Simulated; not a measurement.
# H on Al(111): change of the work function, part 2 of 3

Aim: the work function of Al(111) at several coverages of H (fcc site), and the dipole that each adsorbate carries.

Plane-wave DFT, PBE, built-in PAW.

So far, work function, upper face (eV): step 2 (the clean slab) 4.02.

## (3) Adsorbate added, k-mesh 6×6×1, coverage 0.25 ML

System of this step: Al16H (H/Al(111)). The cell holds 17 atoms: 16 Al and 1 H. Its edges and angles: a = 5.728 Å, b = 5.728 Å, c = 25.558 Å, α = 90.0°, β = 90.0°, γ = 60.0°. Vacuum lies along c.

The clean slab as it ended is repeated in the plane and the adsorbate is set on one face; the cell's size fixes the coverage, and the k-mesh shrinks with it to keep the sampling density about even. Adsorbate and upper layers relax, since the dipole depends on the height.

input.yaml

```yaml
crystal:
  lattice:
    - [5.7275649276, 0.0, 0.0]
    - [2.8637824638, 4.9602167292, 0.0]
    - [0.0, 0.0, 25.557512226]
  atoms:
    - { symbol: Al, position: [0.0, 0.0, 0.3521469508] }
    - { symbol: Al, position: [0.1666666667, 0.1666666667, 0.4436374124] }
    - { symbol: Al, position: [0.3333333333, 0.3333333333, 0.5330706518] }
    - { symbol: Al, position: [0.0, 0.0, 0.6243765858] }
    - { symbol: Al, position: [0.0, 0.5, 0.3521469508] }
    - { symbol: Al, position: [0.1666666667, 0.6666666667, 0.4436374124] }
    - { symbol: Al, position: [0.3333333333, 0.8333333333, 0.5330706518] }
    - { symbol: Al, position: [0.0, 0.5, 0.6243765858] }
    - { symbol: Al, position: [0.5, 0.0, 0.3521469508] }
    - { symbol: Al, position: [0.6666666667, 0.1666666667, 0.4436374124] }
    - { symbol: Al, position: [0.8333333333, 0.3333333333, 0.5330706518] }
    - { symbol: Al, position: [0.5, 0.0, 0.6243765858] }
    - { symbol: Al, position: [0.5, 0.5, 0.3521469508] }
    - { symbol: Al, position: [0.6666666667, 0.6666666667, 0.4436374124] }
    - { symbol: Al, position: [0.8333333333, 0.8333333333, 0.5330706518] }
    - { symbol: Al, position: [0.5, 0.5, 0.6243765858] }
    - { symbol: H, position: [0.1666666667, 0.1666666667, 0.6478530492] }
kpoints:
  mp_grid: { grid: [6, 6, 1] }
hamiltonian:
  xc: pbe
scf:
  occupations: { method: fermi_dirac, width: 0.1 }
  convergence: { dr2_threshold: 1.0e-08 }
efield:
  axis: 3
  dipole_correction: true
  ramp_position: 0.97
  ramp_width: 0.06
relax:
  f_tol: 0.02
  max_steps: 60
  constraints: [{ sites: [0, 1, 4, 5, 8, 9, 12, 13] }]
output:
  dos: { projected: true, e_range: [-8, 4] }
  write_potential: true
  write_density: true
  volumetric_format: npy
  elf: true
```

Started as:

```console
dft run input.yaml --threads 2 --pin off --max-ram 3072MiB --backend cpu --events-out ev --progress --plain --runs-dir out
```

Numbers of over 12 decimals in the logs are rounded to 6 here.

The log of the run:

```text
[...]
Crystal: 17 atoms, lattice volume = 726.088 Å³
Basis set: ecut = 420 eV, 14305 PW (Γ), exchange–correlation on 80×80×360 points (8 copies of the dense FFT grid, shifted against one another)
Bands: 42, of which v1, the nominal top of the filled ones, is band 25 counted from 1 (24 counted from 0)
Symmetry: 6 space group operations
[...]
k-points: 7 of 36 (time reversal used)
[...]
SCF iter   1: F=—  HF=-8612.563715 eV  |F-HF|=—  |Δ(HF+E_count)|=         —  Δρ=1.42e-3  dr2=1.80e-1  ethr=1.77e-3  p=-0.008 e·Å  D=-2.01e-3 V/Å  ΔV_dip=0.05 eV  dr2_dipole=2.01e-4  V_vac-E_F(+/−)=4.02/3.97 eV  ⟨swp⟩=15.0  Hψ=1985  notcnv=0  defer=2
[...]
SCF iter   8: F=-8612.554076 eV  HF=-8612.554076 eV  |F-HF|=1.61e-9  |Δ(HF+E_count)|=   2.16e-8  Δρ=1.72e-7  dr2=6.65e-10  ethr=2.04e-11  p=0.030 e·Å  D=7.42e-3 V/Å  ΔV_dip=-0.19 eV  dr2_dipole=1.83e-12  V_vac-E_F(+/−)=3.87/4.06 eV  ⟨swp⟩=10.1  Hψ=1816  notcnv=0
SCF 1 converged in 8 iterations: F = -8612.554076 eV  dr2 = 6.65e-10
[...]
relax step   1: F+E_penalty+E_count = -8612.55407606 eV  Δ(F+E_penalty+E_count) = +0.000e0 eV  max|allowed force component| = 8.782e-1 eV/Å  Δτ_max = 0.0000 Å  (8 SCF iters, accepted)
[...]
SCF iter   7: F=-8612.718086 eV  HF=-8612.718086 eV  |F-HF|=2.18e-8  |Δ(HF+E_count)|=   1.49e-7  Δρ=7.52e-7  dr2=8.25e-9  ethr=2.04e-11  p=0.026 e·Å  D=6.40e-3 V/Å  ΔV_dip=-0.16 eV  dr2_dipole=1.51e-9  V_vac-E_F(+/−)=3.90/4.06 eV  ⟨swp⟩=15.6  Hψ=2233  notcnv=0
SCF 2 converged in 7 iterations: F = -8612.718086 eV  dr2 = 8.25e-9
relax step   2: F+E_penalty+E_count = -8612.71808620 eV  Δ(F+E_penalty+E_count) = -1.640e-1 eV  max|allowed force component| = 3.922e-1 eV/Å  Δτ_max = 0.1164 Å  (7 SCF iters, accepted)
SCF iter   1: F=—  HF=-8612.765037 eV  |F-HF|=—  |Δ(HF+E_count)|=         —  Δρ=2.82e-3  dr2=4.81e-2  ethr=1.87e-3  p=0.026 e·Å  D=6.40e-3 V/Å  ΔV_dip=-0.16 eV  dr2_dipole=9.39e-5  V_vac-E_F(+/−)=3.90/4.06 eV  ⟨swp⟩=3.1  Hψ=709  notcnv=0  defer=8
[...]
SCF iter   7: F=-8612.753620 eV  HF=-8612.753620 eV  |F-HF|=1.23e-8  |Δ(HF+E_count)|=   2.02e-7  Δρ=5.57e-7  dr2=5.04e-9  ethr=2.04e-11  p=0.017 e·Å  D=4.28e-3 V/Å  ΔV_dip=-0.11 eV  dr2_dipole=3.32e-10  V_vac-E_F(+/−)=3.95/4.06 eV  ⟨swp⟩=19.0  Hψ=2336  notcnv=0
SCF 3 converged in 7 iterations: F = -8612.753620 eV  dr2 = 5.04e-9
relax step   3: F+E_penalty+E_count = -8612.75361992 eV  Δ(F+E_penalty+E_count) = -3.553e-2 eV  max|allowed force component| = 7.123e-2 eV/Å  Δτ_max = 0.1945 Å  (7 SCF iters, accepted)
SCF iter   1: F=—  HF=-8612.754802 eV  |F-HF|=—  |Δ(HF+E_count)|=         —  Δρ=1.90e-4  dr2=7.66e-4  ethr=6.65e-6  p=0.017 e·Å  D=4.28e-3 V/Å  ΔV_dip=-0.11 eV  dr2_dipole=1.39e-6  V_vac-E_F(+/−)=3.95/4.06 eV  ⟨swp⟩=2.1  Hψ=696  notcnv=0  defer=7
[...]
SCF iter   6: F=-8612.754629 eV  HF=-8612.754629 eV  |F-HF|=4.91e-9  |Δ(HF+E_count)|=   3.99e-8  Δρ=2.61e-7  dr2=7.58e-10  ethr=2.04e-11  p=0.018 e·Å  D=4.54e-3 V/Å  ΔV_dip=-0.12 eV  dr2_dipole=1.45e-11  V_vac-E_F(+/−)=3.94/4.06 eV  ⟨swp⟩=13.0  Hψ=1930  notcnv=0
SCF 4 converged in 6 iterations: F = -8612.754629 eV  dr2 = 7.58e-10
relax step   4: F+E_penalty+E_count = -8612.75462855 eV  Δ(F+E_penalty+E_count) = -1.009e-3 eV  max|allowed force component| = 8.852e-3 eV/Å  Δτ_max = 0.0071 Å  (6 SCF iters, accepted)
NSCF: frozen V_eff on 7 k-points
[...]
WARN: The output density's exchange-correlation potential varies sharply where the density is thin. Do not read a vacuum level from v_tot or v_xc, or from such a field of the output density. On a cell that repeats whose density bears no net charge and no dipole along the vacuum's axis use v_es (v_loc + v_h of the components); under efield.dipole_correction with no amplitude use v_es + v_field, which holds any externa [...]
SCF converged after 6 iterations
Free energy (F): -8612.754629 eV
[...]
Internal energy: -8612.510742 eV  (E = F + TS)
E sigma→0 (E₀):  -8612.632685 eV
Entropy (-TS):   -0.243887 eV (-14.346 meV/atom)
Fermi energy:    0.428700 eV
Dipole field:    D = 0.004544 V/Å  (p = 0.018233 e·Å, saw-weighted, corrected)
Work function:   Φ+ = 3.9434 eV   Φ− = 4.0595 eV
[...]
--- Forces (eV/Å), atoms counted from 1 ---
  atom   1  Al    -0.06131719    -0.03540150     0.01080592
  atom   2  Al    -0.00000000    -0.00000000     0.07448642
  atom   3  Al    -0.00134138    -0.00077444     0.00087979
  atom   4  Al     0.00766612     0.00442603     0.00096165
  atom   5  Al    -0.00000000     0.07080299     0.01080592
  atom   6  Al     0.08321493    -0.04804416    -0.02396610
  atom   7  Al    -0.00000000     0.00154889     0.00087979
  atom   8  Al    -0.00000000    -0.00885207     0.00096165
  atom   9  Al     0.06131719    -0.03540150     0.01080592
  atom  10  Al     0.00000000     0.09608833    -0.02396610
  atom  11  Al     0.00134138    -0.00077444     0.00087979
  atom  12  Al    -0.00766612     0.00442603     0.00096165
  atom  13  Al    -0.00000000    -0.00000000    -0.04302506
  atom  14  Al    -0.08321493    -0.04804416    -0.02396610
  atom  15  Al    -0.00000000    -0.00000000    -0.00056949
  atom  16  Al     0.00000000     0.00000000    -0.00040510
  atom  17  H     -0.00000000     0.00000000     0.00346294
  max |Σ_I F_I| component: 6.53e-6 eV/Å
--- Band table (eV; the first three rows and the last of 7) ---
  k-point 0: bands = [... 21 lower, -1.6190, -1.6190, -0.5092, 0.0486, 0.2471, 0.2471, 0.3680, 0.5279, ... 13 higher]
  k-point 1: bands = [... 21 lower, -0.9987, -0.8095, -0.4018, -0.3270, -0.0336, 0.1748, 0.7321, 1.2211, ... 13 higher]
  k-point 2: bands = [... 21 lower, -0.6054, -0.0476, 0.3337, 0.5918, 0.6195, 0.9315, 1.1160, 1.3168, ... 13 higher]
  k-point 6: bands = [... 21 lower, -0.5493, -0.2241, 0.7076, 1.1738, 1.6157, 1.6800, 2.1924, 2.2962, ... 13 higher]
--- Relaxed structure (4 steps of the walk, 4 accepted, 0 SCFs on fresh bases) ---
  F+E_penalty+E_count = -8612.75462855 eV   max|allowed force component| = 8.852e-3 eV/Å
  atoms:
    - { symbol: Al, position: [-1.7959490104491818e-17, -1.7959490104491818e-17, 0.352147] }
    - { symbol: Al, position: [0.166667, 0.166667, 0.443637] }
    - { symbol: Al, position: [0.332555, 0.332555, 0.534136] }
    - { symbol: Al, position: [-0.00463736, -0.00463736, 0.624152] }
    - { symbol: Al, position: [5.551115123125783e-17, 0.500000, 0.352147] }
    - { symbol: Al, position: [0.166667, 0.666667, 0.443637] }
    - { symbol: Al, position: [0.332555, 0.834889, 0.534136] }
    - { symbol: Al, position: [-0.00463736, 0.509275, 0.624152] }
    - { symbol: Al, position: [0.5, -1.7959490104491818e-17, 0.352147] }
    - { symbol: Al, position: [0.666667, 0.166667, 0.443637] }
    - { symbol: Al, position: [0.834889, 0.332555, 0.534136] }
    - { symbol: Al, position: [0.509275, -0.00463736, 0.624152] }
    - { symbol: Al, position: [0.5, 0.500000, 0.352147] }
    - { symbol: Al, position: [0.666667, 0.666667, 0.443637] }
    - { symbol: Al, position: [0.833333, 0.833333, 0.531553] }
    - { symbol: Al, position: [0.5, 0.500000, 0.624150] }
    - { symbol: H, position: [0.166667, 0.166667, 0.659738] }
```

Run time: 43 s. Hardware: 2 threads of Arm Neoverse V1, shared host; peak memory 0.81 GiB.

The steps of the relaxation:

| step | energy less that of the first step (eV) | largest force component (eV/Å) |
| --- | --- | --- |
| 1 | 0.0000 | 0.8782 |
| 2 | -0.1640 | 0.3922 |
| 3 | -0.1995 | 0.0712 |
| 4 | -0.2006 | 0.0089 |

The run keeps the 6 symmetry operations that it works with, so distortions that break them were not tested.

The atoms that moved most (Å):

| atom | dx | dy | dz | length |
| --- | --- | --- | --- | --- |
| H17 | 0.000 | 0.000 | 0.304 | 0.304 |
| Al4 | -0.040 | -0.023 | -0.006 | 0.046 |
| Al12 | 0.040 | -0.023 | -0.006 | 0.046 |
| Al8 | 0.000 | 0.046 | -0.006 | 0.046 |
| Al15 | 0.000 | 0.000 | -0.039 | 0.039 |
| Al11 | 0.007 | -0.004 | 0.027 | 0.028 |
| Al3 | -0.007 | -0.004 | 0.027 | 0.028 |
| Al7 | 0.000 | 0.008 | 0.027 | 0.028 |

The relaxed structure:

```xyz
17
Lattice="5.7276 0.0000 0.0000 2.8638 4.9602 0.0000 0.0000 0.0000 25.5575" Properties=species:S:1:pos:R:3
Al    0.0000    0.0000    9.0000
Al    1.4319    0.8267   11.3383
Al    2.8571    1.6495   13.6512
Al   -0.0398   -0.0230   15.9518
Al    1.4319    2.4801    9.0000
Al    2.8638    3.3068   11.3383
Al    4.2957    4.1412   13.6512
Al    1.4319    2.5261   15.9518
Al    2.8638    0.0000    9.0000
Al    4.2957    0.8267   11.3383
Al    5.7342    1.6495   13.6512
Al    2.9036   -0.0230   15.9518
Al    4.2957    2.4801    9.0000
Al    5.7276    3.3068   11.3383
Al    7.1595    4.1335   13.5852
Al    4.2957    2.4801   15.9517
H     1.4319    0.8267   16.8613
```

This step gave:

```yaml
energy_at_zero_smearing: -8612.6327 eV
work_function_upper_face: 3.943 eV
work_function_lower_face: 4.059 eV
dipole_along_the_normal: 0.01823 e·Å
step_between_the_vacuum_levels: -0.1161 eV
```

Running mean over 2.338 Å of the planar mean; the ramp of the sawtooth is left out. The electron's electrostatic potential energy less the Fermi level by z:

| z (Å) | electron's electrostatic potential energy less the Fermi level (eV) |
| --- | --- |
| 3 | 4.06 |
| 4 | 4.06 |
| 5 | 4.05 |
| 6 | 3.96 |
| 7 | 2.94 |
| 8 | -1.35 |
| 9 | -4.39 |
| 10 | -4.57 |
| 11 | -4.60 |
| 12 | -4.74 |
| 13 | -4.74 |
| 14 | -4.66 |
| 15 | -4.72 |
| 16 | -4.69 |
| 17 | -1.52 |
| 18 | 2.79 |
| 19 | 3.85 |
| 20 | 3.94 |
| 21 | 3.94 |
| 22 | 3.94 |

The density of states has structure finer than the step of the table below, so its rows give means over 0.25 eV, whole bins alone (the curve runs from -8 to 1.98 eV). Peaks (eV: height): -5.020: 15.9, -4.900: 12.1, -3.790: 14.6, -1.950: 12.8, 0.300: 14.9, 0.420: 12.1, 1.230: 14.1.

Density of states against energy, zero at the Fermi level; means over each step:

| energy (eV) | density of states (states/eV a cell) |
| --- | --- |
| -7.75 | 3.51 |
| -7.50 | 4.08 |
| -7.25 | 3.58 |
| -7.00 | 2.55 |
| -6.75 | 4.78 |
| -6.50 | 3.81 |
| -6.25 | 5.24 |
| -6.00 | 3.88 |
| -5.75 | 3.38 |
| -5.50 | 4.01 |
| -5.25 | 3.83 |
| -5.00 | 8.14 |
| -4.75 | 5.60 |
| -4.50 | 2.97 |
| -4.25 | 5.27 |
| -4.00 | 3.26 |
| -3.75 | 7.61 |
| -3.50 | 4.60 |
| -3.25 | 6.31 |
| -3.00 | 6.13 |
| -2.75 | 5.41 |
| -2.50 | 7.04 |
| -2.25 | 6.11 |
| -2.00 | 6.60 |
| -1.75 | 5.71 |
| -1.50 | 5.13 |
| -1.25 | 6.35 |
| -1.00 | 6.94 |
| -0.75 | 6.32 |
| -0.50 | 7.49 |
| -0.25 | 7.36 |
| 0.00 | 6.62 |
| 0.25 | 7.75 |
| 0.50 | 8.96 |
| 0.75 | 7.57 |
| 1.00 | 6.48 |
| 1.25 | 7.80 |
| 1.50 | 6.82 |
| 1.75 | 5.45 |

Projected DOS per atom over height of the atomic layer and energy from the Fermi level. Layers: Al4 Al4 Al4 Al4 H from below.

Ten even steps from '_' (0.045 states/eV) to '@' (0.546 states/eV), each cell a mean:
```
##++++##__
########__
%%##**%%__
@@%%##@@__
%%****##__
@@****##__
########..
**++++++__
##++++**__
##****##__
**####**__
**++++++..
##****##__
========..
--==++--__
##****##..
--------..
--====::..
==++++==::
--------::
--====--..
::------::
```
Columns: height of the atomic layer (Å) from 9 to 16.9 (not evenly spaced); rows upwards: energy from the Fermi level (eV) from -7.96 to 1.95.

Valence density in the ca plane at fractional y = 0.167, with atoms of Al and H within 0.2 Å of it. It is the smooth field of the valence electrons, not physical close to the nuclei.

Ten steps, logarithmic in the rise over the least value, from '0' (0.0 e/Å³) to '9' (1.3 e/Å³), each cell a mean:
```
56655555655556666666555543100000000000000000
56655555655556666666665542100000000000000000
56655566566556665555665532100000000000000000
55655655456656655555565432100000000000000000
55555654345655555455555432100000000000000000
55555654445655555555565432100000000000000000
56655565556656655555665532100000000000000000
56655556665556666556665532100000000000000000
56655555655555566666655542100000000000000000
56655556665556666555566543200000000000000000
56655565556656665555566764210000000000000000
55555654445665555555568985310000000000000000
55555654345665555545568985310000000000000000
55655655456656655555567875210000000000000000
56655566566556665555566653210000000000000000
```
Columns run along c (16.0 Å, from fractional 0.33 to 0.95 of the cell), rows up along a (5.7 Å). Atoms in or near the plane, at fractional coordinates: Al at (0.44, 0.17), Al at (0.44, 0.67), H at (0.66, 0.17).

ELF in the ca plane at fractional y = 0.167, with atoms of Al and H within 0.2 Å of it. It is the smooth field of the valence electrons, not physical close to the nuclei.

Ten even steps from '0' (0.00) to '9' (1.00), each cell a mean:
```
76554455654455456666444432000000000000000000
76554455654455456666556532100000000000000000
77655555455555555445677642100000000000000000
66655641015655554334677653100000000000000000
55555630204655543223567653100000000000000000
66555630104655543223567653100000000000000000
66655553235556654344677643100000000000000000
76554555555555555556666542100000000000000000
76544455554454456666545431000000000000000000
76654555555555556655445542100000000000000000
67655553235556555443357886310000000000000000
56555630104665543322269999620000000000000000
55555630204665543222269999720000000000000000
66655541015655554332358998510000000000000000
77655555455555555554446664200000000000000000
```
Columns run along c (16.0 Å, from fractional 0.33 to 0.95 of the cell), rows up along a (5.7 Å). Atoms in or near the plane, at fractional coordinates: Al at (0.44, 0.17), Al at (0.44, 0.67), H at (0.66, 0.17).

Electrostatic potential energy in the ca plane at fractional y = 0.167, with atoms of Al and H within 0.2 Å of it. With pseudopotentials it is smooth inside the atoms' cores, unlike the true potential.

Ten even steps from '0' (-16 eV) to '9' (4 eV), each cell a mean:
```
41147877678863114775214789999999999999999999
41147877678863114774214689999999999999999999
64467752135775446776446789999999999999999999
77777610102677778887777899999999999999999999
88887503520688888998888999999999999999999999
87787501311688788888778999999999999999999999
76677630004776567887657899999999999999999999
52357775457764235775324789999999999999999999
31147887778863014764214689999999999999999999
52357775457764225775335789999999999999999999
76677630004776567887666689999999999999999999
88887501311688778888774138999999999999999999
88887403520688888998873018999999999999999999
77777610102677778888776368999999999999999999
64467752136775446776546789999999999999999999
```
Columns run along c (16.0 Å, from fractional 0.33 to 0.95 of the cell; values clipped at the 3rd and 97th percentile), rows up along a (5.7 Å). Atoms in or near the plane, at fractional coordinates: Al at (0.44, 0.17), Al at (0.44, 0.67), H at (0.66, 0.17).

The relaxation took 4 steps and lowered the energy by 0.20 eV; the largest force on the free atoms ends at 0.0089 eV/Å.

By hand: a sheet of dipoles makes a step −p/(ε₀A) in the electron's potential. With e/ε₀ = 180.95 V·Å, p = 0.01823 e·Å and A = 28.41 Å², that is −180.95 × (0.01823) / 28.41 = -0.116 eV, and the two vacuum levels of the run differ by -0.116 eV.

The covered face has 3.94 eV, -0.08 eV against the clean one; the bare back face has moved by +0.04 eV, a measure of how thin the slab is.

[end of part 2 of 3]

[Logs are printed without paths, hosts, clocks, repeated set-up lines and the standing remarks that a program may print on its own settings, such as how far it seeks lower states.]

[Hosts, paths, dates, database ids (printed as entryN), source tags and the programs' standing remarks are cut or masked in the printed files.]

[Maps of the electrostatic potential energy from the program leave out the sawtooth potential of an applied field or a dipole correction, so their vacuum need not be flat; planar profiles and work functions include it.]

[The density of states shown here was stored with 400 of the rows of the run's finer table, so its peaks can read low, often by over a quarter, or be missed, and its means over a window can be off by a tenth or more.]
